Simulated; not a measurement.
## Os-Ir-Ir-Os stack of (111) layers: electron–phonon coupling and resistivity

Wanted: the electron–phonon coupling λ, α²F(ω) and the phonon-limited resistivity of Os-Ir-Ir-Os stack of (111) layers, on meshes from cheap to dear.

Method: DFT PBEsol, scalar-relativistic, plane waves, PAW; PAW set soft_1.

Report form: the programs' logs are mostly left out.

## (1) Set-up

The cell holds 4 atoms: 2 Os and 2 Ir. Cell: a = 2.715 Å, b = 2.715 Å, c = 17.651 Å, α = 90.0°, β = 90.0°, γ = 120.0°. Vacuum lies along c.

As a file:

```cif
data_structure
_symmetry_space_group_name_H-M 'P 1'
_symmetry_Int_Tables_number 1
_cell_length_a 2.7153
_cell_length_b 2.7153
_cell_length_c 17.6511
_cell_angle_alpha 90.000
_cell_angle_beta 90.000
_cell_angle_gamma 120.000
_cell_volume 112.70
loop_
_atom_site_label
_atom_site_type_symbol
_atom_site_fract_x
_atom_site_fract_y
_atom_site_fract_z
_atom_site_occupancy
Os1 Os 0.00000 0.00000 0.31160 1
Ir2 Ir 0.33333 0.66667 0.43720 1
Ir3 Ir 0.66667 0.33333 0.56280 1
Os4 Os 0.00000 0.00000 0.68840 1
```

## (2) Rough relaxation

Large forces or a large pressure at the start call for a first relaxation with loose thresholds.

input.yaml reads:

```yaml
crystal:
  lattice:
    - [2.71529, 0.0, 0.0]
    - [-1.35765, 2.35151, 0.0]
    - [0.0, 0.0, 17.65108]
  atoms:
    - { symbol: Os, position: [0.0, 0.0, 0.31159575] }
    - { symbol: Ir, position: [0.33333333, 0.66666667, 0.43719858] }
    - { symbol: Ir, position: [0.66666667, 0.33333333, 0.56280142] }
    - { symbol: Os, position: [0.0, 0.0, 0.68840425] }
  periodic: [true, true, false]
kpoints:
  mp_grid: { grid: [9, 9, 1] }
hamiltonian:
  xc: pbesol
  pseudopotentials: { kind: paw, paw: { folder: soft_1 }, xc_functional: pbe }
scf:
  occupations: { method: gaussian, width: 0.1 }
output:
  forces: true
  stress: true
  eigenvalues: true
relax:
  adjacent_minimum: "off"
  f_tol: 0.05
  max_steps: 80
  cell: { stress_2d_tol: 0.02 }
```

The run is started by

```
$ dft run input.yaml --threads 4 --pin off --max-ram 12288MiB --backend cpu --events-out ev --progress --plain --runs-dir out
```

Wall time 22 s (4 threads of Arm Neoverse V1, shared host); peak memory 0.62 GiB.

Step by step:

```
step  energy less that of the first step (eV)  largest force component (eV/Å)  volume (Å³)
   1                                   0.0000                          1.3349       236.90
   2                                   0.4888                          2.7466       215.99
   3                                  -0.2205                          0.5511       230.27
   4                                  -0.2404                          0.1182       229.40
   5                                  -0.2429                          0.0780       229.69
   6                                  -0.2436                          0.0013       229.80
   7                                  -0.2436                          0.0003       229.83
  8*                                  -0.2426                          0.0005       229.83
```

Relaxation steps marked * repeat the geometry before them on a plane-wave basis chosen anew for their cell, so energy and pressure can jump there. Relaxation step 2 was tried and not accepted.

The run keeps the 12 symmetry operations that it works with, so distortions that break them were not tested.

```
cell as run  before  after  change
      a (Å)   2.715  2.674  -1.5 %
      b (Å)   2.715  2.674  -1.5 %
```

The atoms that moved most (Å, along periodic axes as changes of fractional coordinates times the final cell, across vacuum about the mean position):

```
atom     dx     dy      dz  length
 Ir3  0.000  0.000   0.052   0.052
 Ir2  0.000  0.000  -0.052   0.052
 Os4  0.000  0.000  -0.051   0.051
 Os1  0.000  0.000   0.051   0.051
```

Final coordinates:

```xyz
4
Lattice="2.6744 0.0000 0.0000 -1.3372 2.3161 0.0000 0.0000 0.0000 37.1022" Properties=species:S:1:pos:R:3
Os    0.0000    0.0000    5.5505
Ir    0.0000    1.5441    7.6650
Ir    1.3372    0.7720    9.9861
Os    0.0000    0.0000   12.1006
```

This step gave:

* metallic on mesh: yes
* gap on the k-mesh: 0 eV

The relaxation ends with a largest force component of 5.4e-4 eV/Å.

## (3) Relaxing cell and atoms

Lattice constant and positions set the bands and the force constants, so the cell is relaxed first.

input.yaml, the sections that differ from step 2:

```yaml
crystal:
  lattice:
    - [2.6744467576, 2.8433e-06, 0.0]
    - [-1.3372258412, 2.3161374115, 0.0]
    - [0.0, 0.0, 37.1021539564]
  atoms:
    - { symbol: Os, position: [0.0, 0.0, 0.1496008811] }
    - { symbol: Ir, position: [0.3333333333, 0.6666666667, 0.206591948] }
    - { symbol: Ir, position: [0.6666666667, 0.3333333333, 0.2691507817] }
    - { symbol: Os, position: [0.0, 0.0, 0.3261418485] }
  periodic: [true, true, false]
kpoints:
  mp_grid: { grid: [12, 12, 1] }
relax:
  adjacent_minimum: "off"
  f_tol: 0.005
  max_steps: 80
  cell: { stress_2d_tol: 0.02 }
# hamiltonian, scf, output: as in step 2
```

Run time: 19 s. Hardware: 4 threads; peak memory 0.67 GiB; 71 s of CPU time.

Step by step:

```
step  energy less that of the first step (eV)  largest force component (eV/Å)  volume (Å³)
   1                                   0.0000                          0.1808       229.83
   2                                  -0.0010                          0.1126       228.51
   3                                  -0.0023                          0.0071       229.20
   4                                  -0.0023                          0.0016       229.18
   5                                  -0.0023                          0.0016       229.18
```

The log counts 1 steps on a newly chosen plane-wave basis, not all of them marked here; energy and pressure can jump at such steps.

```
cell as run  before  after  change
      a (Å)   2.674  2.671  -0.1 %
      b (Å)   2.674  2.671  -0.1 %
```

The relaxed structure:

```xyz
4
Lattice="2.6707 0.0000 0.0000 -1.3353 2.3129 0.0000 0.0000 0.0000 37.1022" Properties=species:S:1:pos:R:3
Os    0.0000    0.0000    5.5435
Ir    0.0000    1.5419    7.6700
Ir    1.3353    0.7710    9.9811
Os    0.0000    0.0000   12.1076
```

The relaxation ends with a largest force component of 0.0016 eV/Å.

## (4) Relaxing tightly for phonons

Residual forces and stress shift phonon frequencies, so the cell is relaxed again, with tight thresholds and the mesh and smearing of this input.

input.yaml, the sections that differ from step 3:

```yaml
crystal:
  lattice:
    - [2.6706866806, 2.8393e-06, 0.0]
    - [-1.3353457992, 2.3128810913, 0.0]
    - [0.0, 0.0, 37.1021539564]
  atoms:
    - { symbol: Os, position: [0.0, 0.0, 0.1494108033] }
    - { symbol: Ir, position: [0.3333333333, 0.6666666667, 0.2067264451] }
    - { symbol: Ir, position: [0.6666666667, 0.3333333333, 0.2690162845] }
    - { symbol: Os, position: [0.0, 0.0, 0.3263319264] }
  periodic: [true, true, false]
scf:
  occupations: { method: methfessel_paxton, width: 0.2 }
relax:
  adjacent_minimum: "off"
  f_tol: 0.001
  max_steps: 60
  cell: { stress_2d_tol: 0.002 }
# kpoints, hamiltonian, output: as in step 3
```

Run time: 16 s. Hardware: 4 threads; peak memory 0.66 GiB.

Little changed from the start: no atom moved by 0.005 Å and no cell edge by 0.1 %.

## (5) Phonons: q 2×2×1, k 8×8×1

Before any scattering is computed, the phonons show whether the structure is a minimum.

input.yaml reads:

```yaml
crystal:
  lattice:
    - [2.6703518942, 2.8389e-06, 0.0]
    - [-1.3351784057, 2.312591158, 0.0]
    - [0.0, 0.0, 37.1021539564]
  atoms:
    - { symbol: Os, position: [0.0, 0.0, 0.1493942614] }
    - { symbol: Ir, position: [0.3333333333, 0.6666666667, 0.2067188399] }
    - { symbol: Ir, position: [0.6666666667, 0.3333333333, 0.2690238898] }
    - { symbol: Os, position: [0.0, 0.0, 0.3263484683] }
  periodic: [true, true, false]
kpoints:
  mp_grid: { grid: [8, 8, 1] }
hamiltonian:
  xc: pbesol
  pseudopotentials: { kind: paw, paw: { folder: soft_1 }, xc_functional: pbe }
scf:
  occupations: { method: methfessel_paxton, width: 0.2 }
output:
  eigenvalues: true
phonons:
  method: dfpt
  qmesh: [2, 2, 1]
  temperatures: { t_max: 1000, t_step: 50 }
  qpath:
    path:
      - [0.0, 0.0, 0.0]
      - [0.5, 0.0, 0.0]
      - [0.33333333, 0.33333333, 0.0]
      - [0.0, 0.0, 0.0]
    npoints: 10
```

The job ended after 4 min (4 threads; peak memory 1.3 GiB; 15 min of CPU time).

Numbers from this step:

```
share of imaginary modes in the plain interpolation between solved wavevectors : 0.1168
highest frequency, solved or plainly interpolated                              : 214.3 cm⁻¹
```

Solved on the 2×2×1 mesh alone; all other wavevectors are interpolated. Phonon branches along the path, in cm⁻¹:

```
  point  branch 1  branch 2  branch 3  branch 4  branch 9  branch 10  branch 11  branch 12
      Γ         0         0         0        56       124        124        195        214
halfway       -14        23        68        78       156        161        174        196
      M       -72       -62        86        97       151        156        200        205
halfway       -58       -44        73        83       159        168        197        200
      K        28        28        50        50       184        184        184        189
halfway       -21        24        70        74       160        164        176        190
      Γ         0         0         0        56       124        124        195        214
```

Lowest modes at the softest wavevector of the mesh. The modes at q = (0.000, 0.500, 0.000) (shares of kinetic energy by element, %) (negative means imaginary):

```
mode  frequency (cm⁻¹)  Os %  Ir %
   1             -72.5    92     8
   2             -61.8    97     3
   3              85.5    92     8
   4              96.6    94     6
   5             109.5    38    62
   6             135.0    90    10
```

Displacements in mode 1 (-72.5 cm⁻¹), the largest set to 1, in the home cell:
```
Os1  0.00 -1.00  0.16
Ir2  0.00 -0.05 -0.29
Ir3  0.00 -0.05 -0.29
Os4  0.00  1.00 -0.16
```

Displacements in mode 3 (85.5 cm⁻¹), the largest set to 1, in the home cell:
```
Os1  1.00  0.00  0.00
Ir2 -0.30  0.00  0.00
Ir3 -0.30  0.00  0.00
Os4 -1.00  0.00  0.00
```

Among the solved wavevectors the lowest mode, translations apart, is -72.5 cm⁻¹, imaginary.

## (6) Lattice stability: q 3×3×1, k 9×9×1

An imaginary mode on so few k-points may come from the sampling, so the phonons are repeated with another q and k mesh.

Changes to input.yaml since step 5:

```diff
@@ -12,3 +12,3 @@
 kpoints:
-  mp_grid: { grid: [8, 8, 1] }
+  mp_grid: { grid: [9, 9, 1] }
 hamiltonian:
@@ -22,3 +22,3 @@
   method: dfpt
-  qmesh: [2, 2, 1]
+  qmesh: [3, 3, 1]
   temperatures: { t_max: 1000, t_step: 50 }
```

Elapsed: 10 min, on 4 threads; peak memory 2 GiB; 40 min of CPU time.

Numbers from this step:

* zero point energy: 0.1025 eV/cell
* share of imaginary modes in the plain interpolation between solved wavevectors: 0
* highest frequency, solved or plainly interpolated: 210 cm⁻¹

Solved on the 3×3×1 mesh alone; all other wavevectors are interpolated. The phonon branches at the labelled points (cm⁻¹):

```
  point  branch 1  branch 2  branch 3  branch 4  branch 9  branch 10  branch 11  branch 12
      Γ         0         0         0        48       106        106        187        196
halfway        83        86        94       101       148        165        178        186
      M       103       104       106       127       174        180        207        210
halfway       111       120       121       133       165        167        191        196
      K       132       132       133       136       152        168        168        170
halfway        97       104       105       106       151        163        180        187
      Γ         0         0         0        48       106        106        187        196
```

Among the solved wavevectors the lowest mode, translations apart, is 48.3 cm⁻¹, so these are real on this k mesh. This mesh lacks the wavevector at which the coarser one was unstable.

## (7) Resistivity: q 3×3×1, k 9×9×1, scattering 18×18×1

Phonons, couplings and the Boltzmann equation in one run.

Changes to input.yaml since step 6:

```diff
@@ -31 +31,5 @@
     npoints: 10
+  electrical_resistivity:
+    mesh: [18, 18, 1]
+    temperatures: [20.0, 50.0, 77.0, 100.0, 150.0, 200.0, 300.0, 400.0, 600.0, 800.0]
+  superconductivity: { mesh: [18, 18, 1] }
```

Wall time 11 min (4 threads); peak memory 2.8 GiB.

This step gave:

| Property | Result |
| --- | --- |
| cell height | 37.10 Å |
| sheet resistance 300K | 90.08 Ω/square, mean in the plane |
| resistivity at 300 K | 33.42 μΩ cm, mean of the axes, of the whole cell with its vacuum |
| coupling constant λ | 0.5232 |
| density of states at the Fermi level | 2.005 states/eV a spin and cell |
| log mean phonon energy ħω_log | 16.89 meV |
| transport coupling constant λ_tr | 0.5916, 0.5916, 0 (xx, yy, zz) |
| Drude plasma energy | 4.347, 4.347, 0 eV (xx, yy, zz), of the whole cell with its vacuum |
| second-moment phonon energy ħω₂ | 17.84 meV |

The Eliashberg function α²F has structure finer than the step of the table below, so its rows give means over 1 meV, whole bins alone (the curve runs from 0.102 to 26.0 meV). Peaks (meV: height): α²F 12.8: 0.581, 17.7: 0.841, 19.1: 0.634, 20.3: 0.849, 24.2: 0.327; α²F tr 13.0: 0.702, 17.7: 0.879, 19.1: 0.752, 20.3: 1.18, 24.2: 0.434.

The Eliashberg function α²F by phonon energy; means over each step:

```
phonon energy (meV)      α²F   α²F tr
                  1   4.8e-5        0
                  2   3.3e-4   9.2e-5
                  3   9.2e-4   2.4e-4
                  4  0.00184   4.3e-4
                  5  0.00279   8.7e-4
                  6  0.00396  0.00155
                  7  0.00690  0.00281
                  8  0.00911  0.00456
                  9   0.0132  0.00806
                 10   0.0181   0.0127
                 11   0.0277   0.0217
                 12   0.0803   0.0727
                 13    0.449    0.534
                 14    0.245    0.277
                 15    0.240    0.241
                 16    0.230    0.240
                 17    0.420    0.468
                 18    0.578    0.604
                 19    0.537    0.658
                 20    0.580    0.776
                 21    0.325    0.425
                 22    0.103    0.109
                 23    0.137    0.152
                 24    0.257    0.313
                 25    0.226    0.256
```

Some states were left unconverged by the eigensolver. By its own test the run is not converged in the mesh. λ = 0.523 and 90.1 Ω per square at 300 K. A coarser mesh gave an imaginary mode at a wavevector that this mesh lacks.

## (8) Coupling and resistivity: scattering mesh 24×24×1

The next rung changes the scattering mesh, which samples the Fermi surface.

Changes to input.yaml since step 7:

```diff
@@ -32,4 +32,4 @@
   electrical_resistivity:
-    mesh: [18, 18, 1]
+    mesh: [24, 24, 1]
     temperatures: [20.0, 50.0, 77.0, 100.0, 150.0, 200.0, 300.0, 400.0, 600.0, 800.0]
-  superconductivity: { mesh: [18, 18, 1] }
+  superconductivity: { mesh: [24, 24, 1] }
```

Wall time 11 min (4 threads); peak memory 2.8 GiB.

Numbers from this step:

```yaml
sheet_resistance_300k: 88.38 Ω/square, mean in the plane
resistivity_at_300_k: 32.79 μΩ cm, mean of the axes, of the whole cell with its vacuum
coupling_constant_lambda: 0.494
density_of_states_at_the_fermi_level: 1.876 states/eV a spin and cell
transport_coupling_constant_lambda_tr: 0.5765, 0.5765, 0 (xx, yy, zz)
drude_plasma_energy: 4.354, 4.354, 0 eV (xx, yy, zz), of the whole cell with its vacuum
second_moment_phonon_energy_omega: 17.82 meV
```

Some states were left unconverged by the eigensolver. By its own test the run is not converged in the mesh. λ = 0.494 and 88.4 Ω per square at 300 K, against 0.523 and 90.1 in the run with q 3×3×1, k 9×9×1, scattering 18×18×1 (-5.6 % and -1.9 %). By the run's own test λ moves by 34 % between its two finest scattering meshes. A coarser mesh gave an imaginary mode at a wavevector that this mesh lacks.

## (9) Resistivity: q 3×3×1, k 12×12×1, scattering 24×24×1

The next rung changes the k mesh of the density and its response.

Changes to input.yaml since step 8:

```diff
@@ -12,3 +12,3 @@
 kpoints:
-  mp_grid: { grid: [9, 9, 1] }
+  mp_grid: { grid: [12, 12, 1] }
 hamiltonian:
```

The mesh is denser.

It took 17 min on 4 threads; peak memory 3 GiB.

Numbers from this step:

```yaml
zero_point_energy: 0.1057 eV/cell
highest_frequency_solved_or_plainly_interpolated: 213.9 cm⁻¹
sheet_resistance_300k: 88.65 Ω/square, mean in the plane
resistivity_at_300_k: 32.89 μΩ cm, mean of the axes, of the whole cell with its vacuum
coupling_constant_lambda: 0.4925
density_of_states_at_the_fermi_level: 1.866 states/eV a spin and cell
log_mean_phonon_energy_omega_log: 16.85 meV
transport_coupling_constant_lambda_tr: 0.5772, 0.5772, 0 (xx, yy, zz)
drude_plasma_energy: 4.334, 4.334, 0 eV (xx, yy, zz), of the whole cell with its vacuum
second_moment_phonon_energy_omega: 17.79 meV
```

Solved on the 3×3×1 mesh alone; all other wavevectors are interpolated. The phonon branches at the labelled points (cm⁻¹):

```
  point  branch 1  branch 2  branch 3  branch 4  branch 9  branch 10  branch 11  branch 12
      Γ         0         0         0        51       116        116        198        202
halfway        84        86        96       102       154        172        182        189
      M       109       110       110       131       179        182        211        214
halfway       118       126       129       138       170        171        199        200
      K       139       139       143       150       162        172        177        177
halfway        95       105       107       110       156        172        183        190
      Γ         0         0         0        51       116        116        198        202
```

Some states were left unconverged by the eigensolver. By its own test the run is not converged in the mesh. λ = 0.492 and 88.7 Ω per square at 300 K, against 0.523 and 90.1 in the run with q 3×3×1, k 9×9×1, scattering 18×18×1 (-5.9 % and -1.6 %). By the run's own test λ moves by 9 % between its two finest scattering meshes. A coarser mesh gave an imaginary mode at a wavevector that this mesh lacks.

(Continued in part 2 of 2.)

[Logs are printed without paths, hosts, clocks, repeated set-up lines and the standing remarks that a program may print on its own settings, such as how far it seeks lower states.]

[Hosts, paths, dates, database ids (printed as entryN), source tags and the programs' standing remarks are cut or masked in the printed files.]
